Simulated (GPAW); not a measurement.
# Screening of a field by a 9-layer slab of Al(110)

How does a 9-layer slab of Al(110) screen a perpendicular field?

Main program and level: GPAW 26.7.0; GPAW, PAW setups; slab in vacuum, relaxation, in the first sound run; inputs show where later runs differ.

## (1) The structure

The cell holds 9 atoms: 9 Al. Its edges and angles: a = 4.050 Å, b = 2.864 Å, c = 27.455 Å, α = 90.0°, β = 90.0°, γ = 90.0°. Vacuum lies along c.

## (2) Relaxing the atoms

Forces are removed first; all later runs use this geometry. The lowest 4 atoms are held at bulk positions and keep their forces.

Input file run.py:

```python
import json
import numpy as np
from ase import Atoms
from ase.constraints import FixAtoms
from ase.optimize import BFGS
from gpaw import GPAW, PW

slab = Atoms(
    ['Al', 'Al', 'Al', 'Al', 'Al', 'Al', 'Al', 'Al', 'Al'],
    positions=[
        [0.00000, 0.00000, 8.00000],
        [2.02500, 1.43189, 9.43189],
        [0.00000, 0.00000, 10.86378],
        [2.02500, 1.43189, 12.29567],
        [0.00000, 0.00000, 13.72756],
        [2.02500, 1.43189, 15.15946],
        [0.00000, 0.00000, 16.59135],
        [2.02500, 1.43189, 18.02324],
        [0.00000, 0.00000, 19.45513]],
    cell=[[4.05, 0.0, 0.0], [0.0, 2.86378, 0.0], [0.0, 0.0, 27.45513]],
    pbc=[True, True, False])

slab.calc = GPAW(mode=PW(400), xc='PBE', kpts={'size': (8, 11, 1), 'gamma': True},
                 occupations={'name': 'fermi-dirac', 'width': 0.1}, nbands='200%',
                 convergence={'density': 1e-05}, maxiter=200,
                 poissonsolver={'dipolelayer': 'xy'},
                 symmetry={'tolerance': 1e-3, 'extra_ids': [1, 1, 1, 1, 0, 0, 0, 0, 0]}, txt='slab.txt')
result = {}
slab.set_constraint(FixAtoms([0, 1, 2, 3]))
path = []
opt = BFGS(slab, maxstep=0.2)
opt.attach(lambda: path.append((slab.get_potential_energy(), slab.positions.tolist(), slab.get_forces().tolist())))
result['relaxed'] = bool(opt.run(fmax=0.03, steps=40))
result['path'] = path
energy = slab.get_potential_energy()
fermi = slab.calc.get_fermi_level()
v = slab.calc.get_electrostatic_potential().mean((0, 1)) - fermi
n = slab.calc.get_pseudo_density().mean((0, 1))
L = slab.cell[2, 2]
z = np.arange(len(v)) * L / len(v)
low, high = slab.positions[:, 2].min(), slab.positions[:, 2].max()
below, above = np.interp([low - 5.8, high + 5.8], z, v)
slopes = [np.interp(x, z, np.gradient(v, z)) for x in (low - 5.8, high + 5.8)]
eps = np.array([[slab.calc.get_eigenvalues(k, s) for k in range(len(slab.calc.get_ibz_k_points()))]
                for s in range(slab.calc.get_number_of_spins())]) - fermi
top, bottom = eps[eps < 0].max(), eps[eps > 0].min()
dipole = slab.get_dipole_moment()[2]
print(f'energy {energy:.4f} eV, Fermi level {fermi:.4f} eV, dipole {dipole:.5f} e A')
print(f'potential 5.8 A off the faces, from the Fermi level: lower {below:.4f} eV, upper {above:.4f} eV')
print(f'slope of the potential there: lower {slopes[0]:.5f}, upper {slopes[1]:.5f} eV/A')
print(f'nearest levels on the mesh: {top:.4f} and {bottom:.4f} eV')
print('magnetic moment', round(slab.get_magnetic_moment(), 3))
result.update(energy=energy, fermi=fermi, dipole=dipole, below=below, above=above, slopes=slopes, edges=[top, bottom],
              z=z.tolist(), v=v.tolist(), n=n.tolist(), positions=slab.positions.tolist(),
              forces=slab.get_forces(apply_constraint=False).tolist(), moments=slab.get_magnetic_moments().tolist())
json.dump(result, open('result.json', 'w'))
```

Started as:

```console
> OMP_NUM_THREADS=1 OPENBLAS_NUM_THREADS=1 python run.py
```

Log:

```text
Step          Energy          fmax
BFGS:    0      -32.317308        0.188954
BFGS:    1      -32.318392        0.180115
BFGS:    2      -32.329113        0.039561
BFGS:    3      -32.329188        0.035055
BFGS:    4      -32.329227        0.030729
BFGS:    5      -32.329348        0.012409
energy -32.2741 eV, Fermi level 1.1742 eV, dipole 0.00030 e A
potential 5.8 A off the faces, from the Fermi level: lower 4.1546 eV, upper 4.1505 eV
slope of the potential there: lower -0.00011, upper 0.00011 eV/A
nearest levels on the mesh: -0.0094 and 0.0090 eV
magnetic moment 0.0
```

It took 4.6 min on 1 thread of AMD EPYC 7R13 (Zen 3), shared host; peak memory 0.31 GiB.

Relaxation path:

| step | energy less that of the first step (eV) | largest force (eV/Å) |
| --- | --- | --- |
| 1 | 0.0000 | 0.1890 |
| 2 | -0.0011 | 0.1801 |
| 3 | -0.0121 | 0.0396 |
| 4 | -0.0122 | 0.0351 |
| 5 | -0.0122 | 0.0307 |
| 6 | -0.0124 | 0.0124 |

The atoms that moved most (Å):

| atom | dx | dy | dz | length |
| --- | --- | --- | --- | --- |
| Al9 | 0.000 | 0.000 | -0.053 | 0.053 |
| Al6 | 0.000 | 0.000 | 0.046 | 0.046 |
| Al8 | 0.000 | 0.000 | 0.042 | 0.042 |
| Al7 | 0.000 | 0.000 | 0.006 | 0.006 |
| Al5 | 0.000 | 0.000 | 0.006 | 0.006 |

The relaxed structure:

```
Al
1.0
     4.05000    0.00000    0.00000
     0.00000    2.86378    0.00000
     0.00000    0.00000   27.45513
Al
9
Direct
  0.00000 0.00000 0.29138
  0.50000 0.50000 0.34354
  0.00000 0.00000 0.39569
  0.50000 0.50000 0.44785
  0.00000 0.00000 0.50021
  0.50000 0.50000 0.55381
  0.00000 0.00000 0.60452
  0.50000 0.50000 0.65800
  0.00000 0.00000 0.70669
```

This step gave:

* dipole along the normal: 2.97e-4 e·Å
* levels nearest the Fermi level on the mesh: -0.009431, 0.008987 eV from the Fermi level
* upper work function: 4.150 eV
* lower work function: 4.155 eV

The electrostatic potential energy of an electron (without an applied field's), less the Fermi level, planar mean oscillates, so the rows of the table below give means over windows of 1.39 Å about each position, cut where the curve ends. Its maxima inside the range that stand out by 2 % of the span (Å: eV): 8.7: -4.98, 10.2: -5.04, 11.6: -4.99, 13.0: -4.98, 14.5: -4.65, 15.9: -5.38, 17.4: -4.70, 18.8: -5.93. Its minima: 8.0: -8.92, 9.4: -9.33, 10.8: -9.34, 12.3: -9.31, 13.7: -9.33, 15.2: -9.37, 16.6: -9.35, 18.1: -9.41, 19.3: -9.05.

Electrostatic potential energy of an electron (without an applied field's), less the Fermi level, planar mean against z; means over each step:

| z (Å) | electrostatic potential energy of an electron (without an applied field's), less the Fermi level, planar mean (eV) |
| --- | --- |
| 0.69 | 4.15 |
| 2.08 | 4.15 |
| 3.48 | 4.15 |
| 4.87 | 4.13 |
| 6.26 | 3.43 |
| 7.65 | -4.56 |
| 9.04 | -7.04 |
| 10.43 | -7.06 |
| 11.82 | -7.04 |
| 13.21 | -7.00 |
| 14.60 | -6.76 |
| 15.99 | -7.30 |
| 17.38 | -6.77 |
| 18.77 | -7.64 |
| 20.16 | -1.49 |
| 21.55 | 3.87 |
| 22.94 | 4.14 |
| 24.33 | 4.15 |
| 25.72 | 4.15 |
| 27.11 | 4.15 |

The pseudo valence density, planar mean oscillates, so the rows of the table below give means over windows of 1 Å about each position, cut where the curve ends. Its maxima inside the range that stand out by 2 % of the span (Å: e/Å³): 7.7: 0.121, 8.8: 0.200, 10.1: 0.201, 11.6: 0.203, 13.1: 0.201, 14.6: 0.198, 15.9: 0.206, 17.4: 0.199, 18.7: 0.210, 19.7: 0.127. Its minima: 7.9: 0.113, 9.4: 0.149, 10.9: 0.151, 12.2: 0.150, 13.7: 0.144, 15.2: 0.149, 16.5: 0.152, 18.0: 0.154, 19.5: 0.120.

Pseudo valence density, planar mean against z; means over each step:

z (Å), pseudo valence density, planar mean (e/Å³) and a bar:
```
        3      0.000 
        4      0.000 
        5      0.001 
        6      0.011 ##
        7      0.069 ###########
        8      0.137 ######################
        9      0.182 #############################
       10      0.187 #############################
       11      0.174 ###########################
       12      0.178 ############################
       13      0.189 ##############################
       14      0.173 ###########################
       15      0.174 ###########################
       16      0.191 ##############################
       17      0.180 ############################
       18      0.177 ############################
       19      0.176 ############################
       20      0.103 ################
       21      0.025 ####
       22      0.003 
       23      0.000 
       24      0.000
```

The relaxation lowered the energy of the cell by 0.0124 eV (energies extrapolated to zero smearing; the optimiser's log prints free energies). The largest force left on a free atom is 0.012 eV/Å.

## (3) Plane waves, PBE

With the geometry fixed, the planar mean of the potential gives the vacuum level on each side.

This step: GPAW, PAW setups; slab in vacuum (GPAW 26.7.0).

Changes to run.py since step 2:

```diff
@@ -3,4 +3,2 @@
 from ase import Atoms
-from ase.constraints import FixAtoms
-from ase.optimize import BFGS
 from gpaw import GPAW, PW
@@ -14,7 +12,7 @@
         [2.02500, 1.43189, 12.29567],
-        [0.00000, 0.00000, 13.72756],
-        [2.02500, 1.43189, 15.15946],
-        [0.00000, 0.00000, 16.59135],
-        [2.02500, 1.43189, 18.02324],
-        [0.00000, 0.00000, 19.45513]],
+        [0.00000, 0.00000, 13.73339],
+        [2.02500, 1.43189, 15.20504],
+        [-0.00000, 0.00000, 16.59726],
+        [2.02500, 1.43189, 18.06544],
+        [0.00000, -0.00000, 19.40233]],
     cell=[[4.05, 0.0, 0.0], [0.0, 2.86378, 0.0], [0.0, 0.0, 27.45513]],
@@ -26,10 +24,4 @@
                  poissonsolver={'dipolelayer': 'xy'},
-                 symmetry={'tolerance': 1e-3, 'extra_ids': [1, 1, 1, 1, 0, 0, 0, 0, 0]}, txt='slab.txt')
+                 symmetry={'tolerance': 1e-3}, txt='slab.txt')
 result = {}
-slab.set_constraint(FixAtoms([0, 1, 2, 3]))
-path = []
-opt = BFGS(slab, maxstep=0.2)
-opt.attach(lambda: path.append((slab.get_potential_energy(), slab.positions.tolist(), slab.get_forces().tolist())))
-result['relaxed'] = bool(opt.run(fmax=0.03, steps=40))
-result['path'] = path
 energy = slab.get_potential_energy()
```

Log:

```text
energy -32.2741 eV, Fermi level 1.1742 eV, dipole 0.00015 e A
potential 5.8 A off the faces, from the Fermi level: lower 4.1542 eV, upper 4.1509 eV
slope of the potential there: lower -0.00010, upper 0.00010 eV/A
nearest levels on the mesh: -0.0094 and 0.0090 eV
magnetic moment 0.0
```

The job ended after 2.1 min (1 thread; peak memory 0.3 GiB).

Numbers from this step:

* dipole along the normal: 1.46e-4 e·Å
* levels nearest the Fermi level on the mesh: -0.009423, 0.009035 eV from the Fermi level
* upper work function: 4.151 eV
* lower work function: 4.154 eV

The electrostatic potential energy of an electron (without an applied field's), less the Fermi level, planar mean oscillates, so the rows of the table below give means over windows of 1.39 Å about each position, cut where the curve ends. Its maxima inside the range that stand out by 2 % of the span (Å: eV): 8.7: -4.98, 10.2: -5.04, 11.6: -4.99, 13.0: -4.98, 14.5: -4.65, 15.9: -5.38, 17.4: -4.70, 18.8: -5.93. Its minima: 8.0: -8.92, 9.4: -9.33, 10.8: -9.34, 12.3: -9.31, 13.7: -9.33, 15.2: -9.37, 16.6: -9.35, 18.1: -9.41, 19.3: -9.05.

Table of electrostatic potential energy of an electron (without an applied field's), less the Fermi level, planar mean by z; means over each step:

(Unchanged from step 2.)

The pseudo valence density, planar mean oscillates, so the rows of the table below give means over windows of 1 Å about each position, cut where the curve ends. Its maxima inside the range that stand out by 2 % of the span (Å: e/Å³): 7.7: 0.121, 8.8: 0.200, 10.1: 0.201, 11.6: 0.203, 13.1: 0.201, 14.6: 0.198, 15.9: 0.206, 17.4: 0.199, 18.7: 0.210, 19.7: 0.127. Its minima: 7.9: 0.113, 9.4: 0.149, 10.9: 0.151, 12.2: 0.150, 13.7: 0.144, 15.2: 0.149, 16.5: 0.152, 18.0: 0.154, 19.5: 0.120.

Pseudo valence density, planar mean against z; means over each step:

| z (Å) | pseudo valence density, planar mean (e/Å³) |
| --- | --- |
| 3 | 7.6e-6 |
| 4 | 8.4e-5 |
| 5 | 9.9e-4 |
| 6 | 0.0106 |
| 7 | 0.0687 |
| 8 | 0.137 |
| 9 | 0.182 |
| 10 | 0.187 |
| 11 | 0.174 |
| 12 | 0.178 |
| 13 | 0.189 |
| 14 | 0.173 |
| 15 | 0.174 |
| 16 | 0.191 |
| 17 | 0.180 |
| 18 | 0.177 |
| 19 | 0.176 |
| 20 | 0.103 |
| 21 | 0.0252 |
| 22 | 0.00259 |
| 23 | 2.3e-4 |
| 24 | 2.0e-5 |

Force by atom:

| atom | x (eV/Å) | y (eV/Å) | z (eV/Å) | size |
| --- | --- | --- | --- | --- |
| Al1 | 0.000 | 0.000 | 0.186 | 0.186 |
| Al2 | 0.000 | 0.000 | -0.132 | 0.132 |
| Al3 | 0.000 | 0.000 | -0.019 | 0.019 |
| Al4 | 0.000 | 0.000 | -0.085 | 0.085 |
| Al5 | 0.000 | 0.000 | 0.012 | 0.012 |
| Al6 | 0.000 | 0.000 | 0.012 | 0.012 |
| Al7 | 0.000 | 0.000 | 0.010 | 0.010 |
| Al8 | 0.000 | 0.000 | 0.013 | 0.013 |
| Al9 | 0.000 | 0.000 | 0.002 | 0.002 |

The potential is flat to 1.0e-4 eV/Å where it is read, so the vacuum is wide enough.

## (4) Field on

A uniform field along the normal polarises the slab; the atoms stay fixed, so this is the electronic response alone.

Changes to run.py since step 3:

```diff
@@ -4,2 +4,3 @@
 from gpaw import GPAW, PW
+from gpaw.external import ConstantElectricField
 
@@ -24,2 +25,3 @@
                  poissonsolver={'dipolelayer': 'xy'},
+                 external=ConstantElectricField(-0.2, [0, 0, 1]),
                  symmetry={'tolerance': 1e-3}, txt='slab.txt')
```

Log:

```text
energy -32.2928 eV, Fermi level 1.1740 eV, dipole -0.18703 e A
potential 5.8 A off the faces, from the Fermi level: lower 2.6944 eV, upper 5.6123 eV
slope of the potential there: lower -0.00007, upper 0.00018 eV/A
nearest levels on the mesh: -0.0094 and 0.0090 eV
magnetic moment 0.0
```

It took 82 s on 1 thread; peak memory 0.4 GiB.

Numbers from this step:

```
dipole along the normal                                         : -0.1870 e·Å
levels nearest the Fermi level on the mesh                      : -0.009446, 0.009009 eV from the Fermi level
potential below the slab, the applied field's own ramp left out : 2.694 eV from the Fermi level
potential above the slab, the applied field's own ramp left out : 5.612 eV from the Fermi level
```

The electrostatic potential energy of an electron (without an applied field's), less the Fermi level, planar mean oscillates, so the rows of the table below give means over windows of 1.45 Å about each position, cut where the curve ends. Its maxima inside the range that stand out by 2 % of the span (Å: eV): 8.7: -5.99, 10.2: -5.75, 11.6: -5.41, 13.0: -5.13, 14.5: -4.50, 15.9: -4.95, 17.4: -3.97, 18.8: -4.92, 26.9: 5.61. Its minima: 8.0: -10.1, 9.4: -10.2, 10.8: -9.91, 12.3: -9.59, 13.7: -9.33, 15.2: -9.07, 16.6: -8.77, 18.1: -8.53, 19.3: -7.94.

Electrostatic potential energy of an electron (without an applied field's), less the Fermi level, planar mean against z; means over each step:

z (Å), electrostatic potential energy of an electron (without an applied field's), less the Fermi level, planar mean (eV) and a bar from the least value:
```
     0.72        2.9 ########################
     2.17        2.7 ########################
     3.62        2.7 ########################
     5.07        2.7 #######################
     6.52        1.4 #####################
     7.97       -7.1 ##
     9.42       -7.9 
    10.87       -7.6 #
    12.32       -7.3 #
    13.77       -7.0 ##
    15.22       -6.8 ##
    16.67       -6.4 ###
    18.12       -6.4 ###
    19.57       -4.4 ########
    21.02        4.6 ############################
    22.47        5.6 ##############################
    23.92        5.6 ##############################
    25.37        5.6 ##############################
    26.82        5.5 ##############################
```

Force by atom:

| atom | x (eV/Å) | y (eV/Å) | z (eV/Å) | size |
| --- | --- | --- | --- | --- |
| Al1 | 0.000 | 0.000 | 0.185 | 0.185 |
| Al2 | 0.000 | 0.000 | -0.133 | 0.133 |
| Al3 | 0.000 | 0.000 | -0.019 | 0.019 |
| Al4 | 0.000 | 0.000 | -0.084 | 0.084 |
| Al5 | 0.000 | 0.000 | 0.012 | 0.012 |
| Al6 | 0.000 | 0.000 | 0.013 | 0.013 |
| Al7 | 0.000 | 0.000 | 0.011 | 0.011 |
| Al8 | 0.000 | 0.000 | 0.011 | 0.011 |
| Al9 | 0.000 | 0.000 | 0.004 | 0.004 |

The dipole is now -0.187 e Å, against 1.5e-4 in the run without a field.

## (5) Field on

Changes to run.py since step 4:

```diff
@@ -25,3 +25,3 @@
                  poissonsolver={'dipolelayer': 'xy'},
-                 external=ConstantElectricField(-0.2, [0, 0, 1]),
+                 external=ConstantElectricField(-0.1, [0, 0, 1]),
                  symmetry={'tolerance': 1e-3}, txt='slab.txt')
```

Log:

```text
energy -32.2788 eV, Fermi level 1.1748 eV, dipole -0.09339 e A
potential 5.8 A off the faces, from the Fermi level: lower 3.4229 eV, upper 4.8799 eV
slope of the potential there: lower -0.00008, upper 0.00014 eV/A
nearest levels on the mesh: -0.0094 and 0.0090 eV
magnetic moment 0.0
```

Wall time 84 s (1 thread); peak memory 0.4 GiB.

Numbers from this step:

```yaml
dipole_along_the_normal: -0.09339 e·Å
levels_nearest_the_fermi_level_on_the_mesh: -0.009435, 0.009044 eV from the Fermi level
potential_below_the_slab_the_applied_field_s_own_ramp_left_out: 3.423 eV from the Fermi level
potential_above_the_slab_the_applied_field_s_own_ramp_left_out: 4.880 eV from the Fermi level
```

The electrostatic potential energy of an electron (without an applied field's), less the Fermi level, planar mean oscillates, so the rows of the table below give means over windows of 1.45 Å about each position, cut where the curve ends. Its maxima inside the range that stand out by 2 % of the span (Å: eV): 8.7: -5.49, 10.2: -5.39, 11.6: -5.20, 13.0: -5.06, 14.5: -4.57, 15.9: -5.17, 17.4: -4.34, 18.8: -5.42, 26.9: 4.88. Its minima: 8.0: -9.49, 9.4: -9.76, 10.8: -9.63, 12.3: -9.45, 13.7: -9.33, 15.2: -9.22, 16.6: -9.06, 18.1: -8.97, 19.3: -8.49.

The electrostatic potential energy of an electron (without an applied field's), less the Fermi level, planar mean by z; means over each step:

z (Å), electrostatic potential energy of an electron (without an applied field's), less the Fermi level, planar mean (eV) and a bar from the least value:
```
     0.72       3.52 ###########################
     2.17       3.42 ##########################
     3.62       3.42 ##########################
     5.07       3.38 ##########################
     6.52       2.07 #######################
     7.97      -6.53 ##
     9.42      -7.46 
    10.87      -7.34 
    12.32      -7.18 #
    13.77      -6.95 #
    15.22      -6.93 #
    16.67      -6.74 ##
    18.12      -6.84 ##
    19.57      -5.01 ######
    21.02       3.85 ############################
    22.47       4.85 ##############################
    23.92       4.88 ##############################
    25.37       4.88 ##############################
    26.82       4.82 ##############################
```

Force by atom:

| atom | x (eV/Å) | y (eV/Å) | z (eV/Å) | size |
| --- | --- | --- | --- | --- |
| Al1 | 0.000 | 0.000 | 0.186 | 0.186 |
| Al2 | 0.000 | 0.000 | -0.132 | 0.132 |
| Al3 | 0.000 | 0.000 | -0.019 | 0.019 |
| Al4 | 0.000 | 0.000 | -0.084 | 0.084 |
| Al5 | 0.000 | 0.000 | 0.012 | 0.012 |
| Al6 | 0.000 | 0.000 | 0.012 | 0.012 |
| Al7 | 0.000 | 0.000 | 0.011 | 0.011 |
| Al8 | 0.000 | 0.000 | 0.012 | 0.012 |
| Al9 | 0.000 | 0.000 | 0.003 | 0.003 |

The dipole is now -0.0934 e Å, against 1.5e-4 in the run without a field.

## (6) Field on

Changes to run.py since step 5:

```diff
@@ -25,3 +25,3 @@
                  poissonsolver={'dipolelayer': 'xy'},
-                 external=ConstantElectricField(-0.1, [0, 0, 1]),
+                 external=ConstantElectricField(-0.05, [0, 0, 1]),
                  symmetry={'tolerance': 1e-3}, txt='slab.txt')
```

Log:

```text
energy -32.2753 eV, Fermi level 1.1746 eV, dipole -0.04658 e A
potential 5.8 A off the faces, from the Fermi level: lower 3.7883 eV, upper 4.5150 eV
slope of the potential there: lower -0.00009, upper 0.00012 eV/A
nearest levels on the mesh: -0.0094 and 0.0090 eV
magnetic moment 0.0
```

Run time: 83 s. Hardware: 1 thread; peak memory 0.4 GiB.

The electrostatic potential energy of an electron (without an applied field's), less the Fermi level, planar mean oscillates, so the rows of the table below give means over windows of 1.39 Å about each position, cut where the curve ends. Its maxima inside the range that stand out by 2 % of the span (Å: eV): 8.7: -5.24, 10.2: -5.22, 11.6: -5.09, 13.0: -5.02, 14.5: -4.61, 15.9: -5.27, 17.4: -4.52, 18.8: -5.67. Its minima: 8.0: -9.20, 9.4: -9.55, 10.8: -9.48, 12.3: -9.38, 13.7: -9.33, 15.2: -9.29, 16.6: -9.20, 18.1: -9.19, 19.3: -8.77.

The electrostatic potential energy of an electron (without an applied field's), less the Fermi level, planar mean by z; means over each step:

z (Å), electrostatic potential energy of an electron (without an applied field's), less the Fermi level, planar mean (eV) and a bar from the least value:
```
     0.69       3.84 ############################
     2.08       3.79 ############################
     3.48       3.79 ############################
     4.87       3.76 ############################
     6.26       3.08 ##########################
     7.65      -4.86 ######
     9.04      -7.27 
    10.43      -7.23 
    11.82      -7.13 #
    13.21      -7.02 #
    14.60      -6.71 ##
    15.99      -7.19 #
    17.38      -6.59 ##
    18.77      -7.39 
    20.16      -1.17 ################
    21.55       4.22 #############################
    22.94       4.50 ##############################
    24.33       4.51 ##############################
    25.72       4.52 ##############################
    27.11       4.48 ##############################
```

## (7) In a field

Changes to run.py since step 6:

```diff
@@ -25,3 +25,3 @@
                  poissonsolver={'dipolelayer': 'xy'},
-                 external=ConstantElectricField(-0.05, [0, 0, 1]),
+                 external=ConstantElectricField(0.05, [0, 0, 1]),
                  symmetry={'tolerance': 1e-3}, txt='slab.txt')
```

Log:

```text
energy -32.2753 eV, Fermi level 1.1735 eV, dipole 0.04701 e A
potential 5.8 A off the faces, from the Fermi level: lower 4.5209 eV, upper 3.7874 eV
slope of the potential there: lower -0.00011, upper 0.00009 eV/A
nearest levels on the mesh: -0.0094 and 0.0090 eV
magnetic moment 0.0
```

Elapsed: 88 s, on 1 thread; peak memory 0.4 GiB.

[end of part 1 of 2]

[Logs are printed without paths, hosts, clocks, repeated set-up lines and the standing remarks that a program may print on its own settings, such as how far it seeks lower states.]

[Hosts, paths, dates, database ids (printed as entryN), source tags and the programs' standing remarks are cut or masked in the printed files.]
